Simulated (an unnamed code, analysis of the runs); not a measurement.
# Conductance against length: (C≡C)1 chain with amine ends, between Au (111) faces with adatoms, and longer members, part 5 of 5

How fast does the conductance fall as the molecule grows?

unnamed code; DFT PBE, plane waves, PAW; relaxation of a junction, electrodes held but for their tips (the session's first sound run).

So far, conductance of the junction (G₀): step 3 (transmission between the leads, 82 atoms, molecule oligoyne …) 0.0494; step 6 (84 atoms, molecule oligoyne 2, amine ends, units 2) 0.0339; step 9 (86 atoms, molecule oligoyne 3, amine ends, units 3) 0.0282.

### Step 11. Relaxing the junction, 88 atoms, molecule oligoyne 4, amine ends, units 4

This step: DFT PBE, plane waves, PAW; relaxation of a junction, electrodes held but for their tips (unnamed code).

System of this step: (C≡C)4 chain with amine ends, between Au (111) faces with adatoms. The cell holds 88 atoms: 74 Au, 2 N, 8 C and 4 H. Cell: a = 8.825 Å, b = 8.825 Å, c = 35.285 Å, α = 90.0°, β = 90.0°, γ = 60.0°. Electrodes: Au (111) 3x3 face with an adatom; the apex atoms were set 14.005 Å apart; the free molecule is NC#CC#CC#CC#CN. Regions: lower lead, 37 atoms (37 Au); bridge, 14 atoms (2 N, 8 C and 4 H); upper lead, 37 atoms (37 Au). The structure is stacked along c, and the current runs across the ab planes.

The bridge and the electrodes' tips relax, while 72 atoms stay at the lead's spacing, so that the ends still repeat as a lead.

Contents of input.yaml:

```yaml
crystal:
  lattice:
    - [8.8246926292, 0.0, 0.0]
    - [4.4123463146, 7.6424079975, 0.0]
    - [0.0, 0.0, 35.2845080523]
  atoms:
    - { symbol: Au, position: [0.722222222, 0.722222222, 0.0] }
    - { symbol: Au, position: [0.722222222, 0.055555556, 0.0] }
    - { symbol: Au, position: [0.722222222, 0.388888889, 0.0] }
    - { symbol: Au, position: [0.055555556, 0.722222222, 0.0] }
    - { symbol: Au, position: [0.055555556, 0.055555556, 0.0] }
    - { symbol: Au, position: [0.055555556, 0.388888889, 0.0] }
    - { symbol: Au, position: [0.388888889, 0.722222222, 0.0] }
    - { symbol: Au, position: [0.388888889, 0.055555556, 0.0] }
    - { symbol: Au, position: [0.388888889, 0.388888889, 0.0] }
    - { symbol: Au, position: [0.833333333, 0.833333333, 0.068068885] }
    - { symbol: Au, position: [0.833333333, 0.166666667, 0.068068885] }
    - { symbol: Au, position: [0.833333333, 0.5, 0.068068885] }
    - { symbol: Au, position: [0.166666667, 0.833333333, 0.068068885] }
    - { symbol: Au, position: [0.166666667, 0.166666667, 0.068068885] }
    - { symbol: Au, position: [0.166666667, 0.5, 0.068068885] }
    - { symbol: Au, position: [0.5, 0.833333333, 0.068068885] }
    - { symbol: Au, position: [0.5, 0.166666667, 0.068068885] }
    - { symbol: Au, position: [0.5, 0.5, 0.068068885] }
    - { symbol: Au, position: [0.944444444, 0.944444444, 0.13613777] }
    - { symbol: Au, position: [0.944444444, 0.277777778, 0.13613777] }
    - { symbol: Au, position: [0.944444444, 0.611111111, 0.13613777] }
    - { symbol: Au, position: [0.277777778, 0.944444444, 0.13613777] }
    - { symbol: Au, position: [0.277777778, 0.277777778, 0.13613777] }
    - { symbol: Au, position: [0.277777778, 0.611111111, 0.13613777] }
    - { symbol: Au, position: [0.611111111, 0.944444444, 0.13613777] }
    - { symbol: Au, position: [0.611111111, 0.277777778, 0.13613777] }
    - { symbol: Au, position: [0.611111111, 0.611111111, 0.13613777] }
    - { symbol: Au, position: [0.055555556, 0.055555556, 0.204206655] }
    - { symbol: Au, position: [0.055555556, 0.388888889, 0.204206655] }
    - { symbol: Au, position: [0.055555556, 0.722222222, 0.204206655] }
    - { symbol: Au, position: [0.388888889, 0.055555556, 0.204206655] }
    - { symbol: Au, position: [0.388888889, 0.388888889, 0.204206655] }
    - { symbol: Au, position: [0.388888889, 0.722222222, 0.204206655] }
    - { symbol: Au, position: [0.722222222, 0.055555556, 0.204206655] }
    - { symbol: Au, position: [0.722222222, 0.388888889, 0.204206655] }
    - { symbol: Au, position: [0.722222222, 0.722222222, 0.204206655] }
    - { symbol: Au, position: [0.5, 0.5, 0.267510718] }
    - { symbol: "N", position: [0.284094647, 0.500010068, 0.299522173] }
    - { symbol: C, position: [0.335374127, 0.500010114, 0.338992081] }
    - { symbol: C, position: [0.377371178, 0.50001022, 0.371340016] }
    - { symbol: C, position: [0.431192032, 0.500010367, 0.412853288] }
    - { symbol: C, position: [0.473108855, 0.500010454, 0.445207233] }
    - { symbol: C, position: [0.526882334, 0.500010511, 0.486724006] }
    - { symbol: C, position: [0.56879908, 0.500010506, 0.519077963] }
    - { symbol: C, position: [0.622619798, 0.500010423, 0.56059125] }
    - { symbol: C, position: [0.664616683, 0.500010301, 0.592939204] }
    - { symbol: "N", position: [0.715895805, 0.500010027, 0.632409152] }
    - { symbol: H, position: [0.16884168, 0.607795293, 0.292247558] }
    - { symbol: H, position: [0.276618605, 0.39222889, 0.292248078] }
    - { symbol: H, position: [0.723363492, 0.60779518, 0.63968386] }
    - { symbol: H, position: [0.831152855, 0.392228741, 0.639683291] }
    - { symbol: Au, position: [0.5, 0.5, 0.664420397] }
    - { symbol: Au, position: [0.277777778, 0.277777778, 0.72772446] }
    - { symbol: Au, position: [0.277777778, 0.611111111, 0.72772446] }
    - { symbol: Au, position: [0.277777778, 0.944444444, 0.72772446] }
    - { symbol: Au, position: [0.611111111, 0.277777778, 0.72772446] }
    - { symbol: Au, position: [0.611111111, 0.611111111, 0.72772446] }
    - { symbol: Au, position: [0.611111111, 0.944444444, 0.72772446] }
    - { symbol: Au, position: [0.944444444, 0.277777778, 0.72772446] }
    - { symbol: Au, position: [0.944444444, 0.611111111, 0.72772446] }
    - { symbol: Au, position: [0.944444444, 0.944444444, 0.72772446] }
    - { symbol: Au, position: [0.388888889, 0.388888889, 0.795793345] }
    - { symbol: Au, position: [0.388888889, 0.722222222, 0.795793345] }
    - { symbol: Au, position: [0.388888889, 0.055555556, 0.795793345] }
    - { symbol: Au, position: [0.722222222, 0.388888889, 0.795793345] }
    - { symbol: Au, position: [0.722222222, 0.722222222, 0.795793345] }
    - { symbol: Au, position: [0.722222222, 0.055555556, 0.795793345] }
    - { symbol: Au, position: [0.055555556, 0.388888889, 0.795793345] }
    - { symbol: Au, position: [0.055555556, 0.722222222, 0.795793345] }
    - { symbol: Au, position: [0.055555556, 0.055555556, 0.795793345] }
    - { symbol: Au, position: [0.5, 0.5, 0.86386223] }
    - { symbol: Au, position: [0.5, 0.833333333, 0.86386223] }
    - { symbol: Au, position: [0.5, 0.166666667, 0.86386223] }
    - { symbol: Au, position: [0.833333333, 0.5, 0.86386223] }
    - { symbol: Au, position: [0.833333333, 0.833333333, 0.86386223] }
    - { symbol: Au, position: [0.833333333, 0.166666667, 0.86386223] }
    - { symbol: Au, position: [0.166666667, 0.5, 0.86386223] }
    - { symbol: Au, position: [0.166666667, 0.833333333, 0.86386223] }
    - { symbol: Au, position: [0.166666667, 0.166666667, 0.86386223] }
    - { symbol: Au, position: [0.611111111, 0.611111111, 0.931931115] }
    - { symbol: Au, position: [0.611111111, 0.944444444, 0.931931115] }
    - { symbol: Au, position: [0.611111111, 0.277777778, 0.931931115] }
    - { symbol: Au, position: [0.944444444, 0.611111111, 0.931931115] }
    - { symbol: Au, position: [0.944444444, 0.944444444, 0.931931115] }
    - { symbol: Au, position: [0.944444444, 0.277777778, 0.931931115] }
    - { symbol: Au, position: [0.277777778, 0.611111111, 0.931931115] }
    - { symbol: Au, position: [0.277777778, 0.944444444, 0.931931115] }
    - { symbol: Au, position: [0.277777778, 0.277777778, 0.931931115] }
kpoints:
  mp_grid: { grid: [2, 2, 1] }
scf:
  occupations: { method: fermi_dirac, width: 0.1 }
hamiltonian:
  xc: pbe
relax:
  constraints:
    - { sites: [0, 1, 2, 3, 4, 5, 6, 7, 8, 9, 10, 11, 12, 13, 14, 15, 16, 17, 18, 19, 20, 21, 22, 23, 24, 25, 26, 27, 28, 29, 30, 31, 32, 33, 34, 35, 52, 53, 54, 55, 56, 57, 58, 59, 60, 61, 62, 63, 64, 65, 66, 67, 68, 69, 70, 71, 72, 73, 74, 75, 76, 77, 78, 79, 80, 81, 82, 83, 84, 85, 86, 87] }
  f_tol: 0.05
  max_steps: 35
```

Started as:

```sh
dft run input.yaml --threads 16 --pin off --max-ram 61440MiB --backend cuda --events-out ev --progress --plain --runs-dir out --max-vram 78GiB
```

Numbers of over 12 decimals in the logs are rounded to 6 here.

What it wrote:

```text
[...]
Crystal: 88 atoms, lattice volume = 2379.654 Å³
Basis set: ecut = 420 eV, 46539 PW (Γ), exchange–correlation on 120×120×480 points (8 copies of the dense FFT grid, shifted against one another)
Bands: 872, of which v1, the nominal top of the filled ones, is band 726 counted from 1 (725 counted from 0)
Symmetry: 1 space group operations
[...]
k-points: 4
[...]
- { symbol: C, position: [0.694229, 0.407538, 0.585448] }
    - { symbol: N, position: [0.730572, 0.390458, 0.622967] }
    - { symbol: H, position: [0.202240, 0.736606, 0.299510] }
    - { symbol: H, position: [0.208607, 0.544136, 0.299571] }
    - { symbol: H, position: [0.791835, 0.456048, 0.632470] }
    - { symbol: H, position: [0.797888, 0.263720, 0.632535] }
[...]
- { symbol: Au, position: [0.944444, 0.277778, 0.931931115] }
    - { symbol: Au, position: [0.277777778, 0.611111, 0.931931115] }
    - { symbol: Au, position: [0.277778, 0.944444, 0.931931115] }
    - { symbol: Au, position: [0.277777778, 0.277778, 0.931931115] }
```

It took 30 s on 1 × NVIDIA GB200 with 16 threads of Arm Neoverse V2, shared host; peak memory 2 GiB.

The steps of the relaxation:

| step | energy less that of the first step (eV) | largest force component (eV/Å) |
| --- | --- | --- |
| 1 | 0.0000 | 6.6909 |
| 2 | -2.2388 | 3.4541 |
| 3 | -2.8368 | 1.3924 |
| 4 | -2.8982 | 0.1980 |
| 5 | -2.9064 | 0.1540 |
| 6 | -2.9182 | 0.1568 |
| 7 | -2.9238 | 0.0724 |
| 8 | -2.9287 | 0.1663 |
| 9 | -2.9337 | 0.1607 |
| 10 | -2.9378 | 0.1035 |
| 11 | -2.9402 | 0.0689 |
| 12 | -2.9416 | 0.0426 |
| 13 | -2.9423 | 0.0450 |
| 14 | -2.9425 | 0.0401 |

The atoms that moved most (Å):

| atom | dx | dy | dz | length |
| --- | --- | --- | --- | --- |
| H48 | 0.863 | 0.984 | 0.256 | 1.334 |
| H51 | -0.861 | -0.982 | -0.252 | 1.330 |
| H49 | 0.070 | 1.161 | 0.258 | 1.191 |
| H50 | -0.065 | -1.160 | -0.255 | 1.189 |
| N38 | 0.358 | 0.839 | 0.336 | 0.973 |
| N47 | -0.354 | -0.837 | -0.333 | 0.968 |
| C39 | 0.153 | 0.708 | 0.267 | 0.772 |
| C46 | -0.147 | -0.707 | -0.264 | 0.769 |

The largest force component on a free atom ends at 0.040 eV/Å, under the limit of 0.05. The apex atoms end 14.20 Å apart, and their nearest bridge atoms lie at 2.41 Å (Au–N) and 2.41 Å (Au–N).

### Step 12. Transmission between the leads, 88 atoms, molecule oligoyne 4, amine ends, units 4

This step: DFT PBE, plane waves, PAW; transmission of a junction between electrodes (unnamed code).

The transmission is computed for this geometry in the same way.

input.yaml: that of step 11 with these lines changed.

```diff
@@ -42,18 +42,18 @@
     - { symbol: Au, position: [0.722222222, 0.722222222, 0.204206655] }
-    - { symbol: Au, position: [0.5, 0.5, 0.267510718] }
-    - { symbol: "N", position: [0.284094647, 0.500010068, 0.299522173] }
-    - { symbol: C, position: [0.335374127, 0.500010114, 0.338992081] }
-    - { symbol: C, position: [0.377371178, 0.50001022, 0.371340016] }
-    - { symbol: C, position: [0.431192032, 0.500010367, 0.412853288] }
-    - { symbol: C, position: [0.473108855, 0.500010454, 0.445207233] }
-    - { symbol: C, position: [0.526882334, 0.500010511, 0.486724006] }
-    - { symbol: C, position: [0.56879908, 0.500010506, 0.519077963] }
-    - { symbol: C, position: [0.622619798, 0.500010423, 0.56059125] }
-    - { symbol: C, position: [0.664616683, 0.500010301, 0.592939204] }
-    - { symbol: "N", position: [0.715895805, 0.500010027, 0.632409152] }
-    - { symbol: H, position: [0.16884168, 0.607795293, 0.292247558] }
-    - { symbol: H, position: [0.276618605, 0.39222889, 0.292248078] }
-    - { symbol: H, position: [0.723363492, 0.60779518, 0.63968386] }
-    - { symbol: H, position: [0.831152855, 0.392228741, 0.639683291] }
-    - { symbol: Au, position: [0.5, 0.5, 0.664420397] }
+    - { symbol: Au, position: [0.5104810917, 0.4943751643, 0.2647956925] }
+    - { symbol: "N", position: [0.2697949648, 0.6098325223, 0.3090511467] }
+    - { symbol: C, position: [0.3064495494, 0.5926255614, 0.3465566425] }
+    - { symbol: C, position: [0.3605696031, 0.5674568125, 0.3792438032] }
+    - { symbol: C, position: [0.4162772741, 0.5405949217, 0.4152199918] }
+    - { symbol: C, position: [0.4711435678, 0.5142823884, 0.4482222644] }
+    - { symbol: C, position: [0.5301933965, 0.4856347151, 0.483734533] }
+    - { symbol: C, position: [0.5849343149, 0.4593690248, 0.5167457768] }
+    - { symbol: C, position: [0.6403987404, 0.4325997486, 0.5527387735] }
+    - { symbol: C, position: [0.6942286488, 0.4075376545, 0.5854476851] }
+    - { symbol: "N", position: [0.730571835, 0.3904576033, 0.6229672948] }
+    - { symbol: H, position: [0.2022396812, 0.7366064824, 0.2995096795] }
+    - { symbol: H, position: [0.2086070807, 0.5441364369, 0.2995713565] }
+    - { symbol: H, position: [0.7918351168, 0.4560476681, 0.6324696971] }
+    - { symbol: H, position: [0.7978875384, 0.2637197943, 0.6325351101] }
+    - { symbol: Au, position: [0.4895492584, 0.5055584286, 0.6671513069] }
     - { symbol: Au, position: [0.277777778, 0.277777778, 0.72772446] }
@@ -95,3 +95,3 @@
 kpoints:
-  mp_grid: { grid: [2, 2, 1] }
+  mp_grid: { grid: [4, 4, 1] }
 scf:
@@ -100,6 +100,7 @@
   xc: pbe
-relax:
-  constraints:
-    - { sites: [0, 1, 2, 3, 4, 5, 6, 7, 8, 9, 10, 11, 12, 13, 14, 15, 16, 17, 18, 19, 20, 21, 22, 23, 24, 25, 26, 27, 28, 29, 30, 31, 32, 33, 34, 35, 52, 53, 54, 55, 56, 57, 58, 59, 60, 61, 62, 63, 64, 65, 66, 67, 68, 69, 70, 71, 72, 73, 74, 75, 76, 77, 78, 79, 80, 81, 82, 83, 84, 85, 86, 87] }
-  f_tol: 0.05
-  max_steps: 35
+output:
+  transmission: { leads: [[79, 0]], e_range: [-0.7, 0.7], de: 0.035, kmesh: [4, 4] }
+  dos: { projected: true, e_range: [-5, 4] }
+  write_potential: true
+  write_density: true
+  volumetric_format: npy
```

What it wrote:

```text
[...]
Crystal: 88 atoms, lattice volume = 2379.654 Å³
Basis set: ecut = 420 eV, 46539 PW (Γ)
Bands: 872, of which v1, the nominal top of the filled ones, is band 726 counted from 1 (725 counted from 0)
Symmetry: 1 space group operations
[...]
k-points: 10 of 16 (time reversal used)
[...]
transmission: 477 of 530 steps passed
[...]
SCF converged after 11 iterations
[...]
--- Transmission ---
  basis      : 595 plane waves across, 53 finite elements along
  points     : 10, standing for a mesh of 4 x 4
  on the GPU : 10 of these points
[...]
filled         : 0.2 meV over the level at which it is neutral
    channels       : 7.687500e0 a spin
[...]
junction   : crystal 0 to crystal 0, -0.50 to 32.38 Å
    transmission   : 2.604843e-2 a spin
[...]
resistance     : 3.3053e-1 Ω µm² beyond half of each lead's own
```

The job ended after 3.6 min (1 × NVIDIA GB200 with 16 threads; peak memory 19 GiB; 25 min of CPU time).

The transmission, one spin by energy, zero at the Fermi level:

energy (eV), transmission, one spin and a bar:
```
   -0.700      0.367 ##############################
   -0.665      0.293 ########################
   -0.630      0.240 ###################
   -0.595      0.201 ################
   -0.560      0.170 #############
   -0.525      0.139 ###########
   -0.490      0.110 ########
   -0.420      0.074 #####
   -0.385      0.064 #####
   -0.350      0.056 ####
   -0.315      0.051 ####
   -0.280      0.046 ###
   -0.245      0.043 ###
   -0.210      0.039 ###
   -0.175      0.036 ##
   -0.140      0.034 ##
   -0.105      0.031 ##
   -0.070      0.029 ##
   -0.035      0.028 ##
    0.000      0.026 #
    0.035      0.025 #
    0.070      0.024 #
    0.105      0.023 #
    0.140      0.022 #
    0.175      0.022 #
    0.210      0.025 #
    0.245      0.014 
    0.280      0.011 
    0.315      0.010 
    0.350      0.010 
    0.385      0.010 
    0.420      0.009 
    0.490      0.009 
    0.525      0.009 
    0.560      0.009 
    0.595      0.009 
    0.630      0.009 
    0.665      0.009 
    0.700      0.009
```

The conductance is 0.0262 G₀. The conductance is 0.93 times that of the last run that gave one. The lead's Hamiltonian steps by 29.8 meV, which the program calls too much for a lead. The largest term of the program's error estimate is 41 %, from the k-mesh.

### Step 13. Side by side

Times are for 1 × NVIDIA GB200 with 16 threads of Arm Neoverse V2, shared host. The runs compared:

| no. | molecule | units | transmission at the energy nearest the Fermi level, one spin | step of the lead's Hamiltonian (meV) | conductance of the junction (S/m²) | conductance of the junction (G₀) | added resistance times area (Ω um²) | time | memory (GiB) |
| --- | --- | --- | --- | --- | --- | --- | --- | --- | --- |
| 1 | oligoyne 1, amine ends | 1 | 0.04911 | 29 | 5.68e12 | 0.04941 | 0.1750 | 3.5 min | 18 |
| 2 | oligoyne 2, amine ends | 2 | 0.03377 | 30.1 | 3.89e12 | 0.03390 | 0.2557 | 3.6 min | 18 |
| 3 | oligoyne 3, amine ends | 3 | 0.02810 | 29.4 | 3.25e12 | 0.02825 | 0.3070 | 3.7 min | 18 |
| 4 | oligoyne 4, amine ends | 4 | 0.02605 | 29.8 | 3.02e12 | 0.02624 | 0.3305 | 3.6 min | 19 |

The runs together. The transmission by energy, zero at the Fermi level:

| energy (eV) | oligoyne 1, amine ends, 1 | oligoyne 2, amine ends, 2 | oligoyne 3, amine ends, 3 | oligoyne 4, amine ends, 4 |
| --- | --- | --- | --- | --- |
| -0.700 | 0.0800 | 0.0975 | 0.157 | 0.367 |
| -0.595 | 0.0861 | 0.0896 | 0.118 | 0.201 |
| -0.560 | 0.0880 | 0.0856 | 0.106 | 0.170 |
| -0.490 | 0.0799 | 0.0692 | 0.0775 | 0.110 |
| -0.385 | 0.0587 | 0.0509 | 0.0524 | 0.0636 |
| -0.315 | 0.0544 | 0.0461 | 0.0453 | 0.0510 |
| -0.210 | 0.0515 | 0.0411 | 0.0379 | 0.0393 |
| -0.105 | 0.0495 | 0.0369 | 0.0322 | 0.0313 |
| 0.000 | 0.0491 | 0.0338 | 0.0281 | 0.0261 |
| 0.105 | 0.0518 | 0.0320 | 0.0255 | 0.0228 |
| 0.210 | 0.0873 | 0.0408 | 0.0295 | 0.0251 |
| 0.315 | 0.0251 | 0.0157 | 0.0120 | 0.0104 |
| 0.385 | 0.0222 | 0.0140 | 0.0109 | 0.00955 |
| 0.490 | 0.0213 | 0.0129 | 0.0102 | 0.00901 |
| 0.595 | 0.0214 | 0.0124 | 0.00989 | 0.00897 |
| 0.700 | 0.0219 | 0.0122 | 0.00993 | 0.00932 |

### Step 14. Landauer integrals, 88 atoms

This step: Landauer integrals over the computed T(E), interpolated linearly between its energies (analysis of the runs above).

The thermopower is 11.2 μV/K. The Lorenz ratio is 1.02, where the Wiedemann-Franz law gives 1. These values rest on a semilocal level alignment and on the mesh across the current. Moving the level by up to 0.1 eV either way gives 7.2 to 14 μV/K.

### Step 15. Fit

This step: exponential fit of the conductance against length (analysis of the runs above).

A straight line through the logarithm tests for exponential decay.

The conductance at 300 K, interpolated from T(E) by repeat units:

| repeat units (unit) | conductance at 300 K, interpolated from T(E) (G₀) |
| --- | --- |
| 1.00 | 0.0495 |
| 2.00 | 0.0339 |
| 3.00 | 0.0283 |
| 4.00 | 0.0263 |

Least-squares line through the logarithm of the conductance at 300 K, interpolated from T(E) (ln values against repeat units). The fit:

| slope | intercept | r.m.s. residual | points |
| --- | --- | --- | --- |
| -0.2081 | -2.878 | 0.07644 | 4 |

By hand, from the ends of the series: β = ln(0.0495 / 0.0263) / (4 − 1) = 0.21 a unit.

### Step 16. Fit against distance

The same fit against the distance of the apex atoms as built gives a decay per Å, which compares across series.

Conductance at 300 K, interpolated from T(E) against distance of the apex atoms as built:

| distance of the apex atoms as built (Å) | conductance at 300 K, interpolated from T(E) (G₀) |
| --- | --- |
| 6.72 | 0.0495 |
| 8.96 | 0.0339 |
| 11.43 | 0.0283 |
| 14.01 | 0.0263 |

Least-squares line through the logarithm of the conductance at 300 K, interpolated from T(E) (ln values against distance of the apex atoms as built). The fit:

| slope | intercept | r.m.s. residual | points |
| --- | --- | --- | --- |
| -0.08461 | -2.529 | 0.08349 | 4 |

The line has a slope of -0.0846 per Å in ln G, and the 4 points scatter about it by 0.083.

### Step 17. Thermopower against length

This step: linear fit of the thermopower against length (analysis of the runs above).

In tunnelling off resonance the thermopower changes about linearly with length; a straight line tests that.

The thermopower at 300 K by repeat units:

| repeat units (unit) | thermopower at 300 K (μV/K) |
| --- | --- |
| 1.00 | -1.82 |
| 2.00 | 4.9 |
| 3.00 | 8.12 |
| 4.00 | 11.2 |

Least-squares line through the thermopower at 300 K (values against repeat units). The fit:

| slope | intercept | r.m.s. residual | points |
| --- | --- | --- | --- |
| 4.228 | -4.968 | 0.984 | 4 |

The line has a slope of 4.23 μV/K a repeat unit, and the 4 points scatter about it by 0.98 μV/K.

### Step 18. Results

| Item | Value |
| --- | --- |
| conductance, (C≡C)1 chain with amine ends | 0.0494 G₀ (one error term of 60 %, so a rough value at best) |
| thermopower, (C≡C)1 chain with amine ends | -1.82 μV/K (rough, as the conductance is) |
| conductance, (C≡C)2 chain with amine ends | 0.0339 G₀ |
| thermopower, (C≡C)2 chain with amine ends | 4.90 μV/K |
| conductance, (C≡C)3 chain with amine ends | 0.0282 G₀ |
| thermopower, (C≡C)3 chain with amine ends | 8.13 μV/K |
| conductance, (C≡C)4 chain with amine ends | 0.0262 G₀ |
| thermopower, (C≡C)4 chain with amine ends | 11.2 μV/K |
| decay constant a repeat unit | 0.21 |
| decay constant a length | 0.085 per Å |

**Reading.** The fitted decay constant is 0.21 a repeat unit, or 0.085 per Å. The conductance changes little with length though it is well under one channel: a longer conjugated bridge brings its frontier level nearer to the Fermi level, which can offset the longer path. Semilocal functionals put a molecule's frontier levels too near the Fermi level, so conductances off resonance usually come out too high. The mesh of 4 × 4 points across the current is coarse: where the lead's channel count steps, T(E) can show bumps that belong to the mesh. Transport is coherent and elastic here: the atoms are frozen, so scattering by vibrations plays no part. The free region is short: held atoms still bear up to 0.5 eV/Å after a relaxation. Spin-orbit coupling is left out, which matters for the bands of heavy atoms. In 4 runs the program finds the step of the lead's Hamiltonian too large, so longer leads may change the transmission. One term of the program's error estimate for a conductance, of a junction or of the perfect wire, reaches 60 % in this session.

[Logs are printed without paths, hosts, clocks, repeated set-up lines and the standing remarks that a program may print on its own settings, such as how far it seeks lower states.]

[Hosts, paths, dates, database ids (printed as entryN), source tags and the programs' standing remarks are cut or masked in the printed files.]
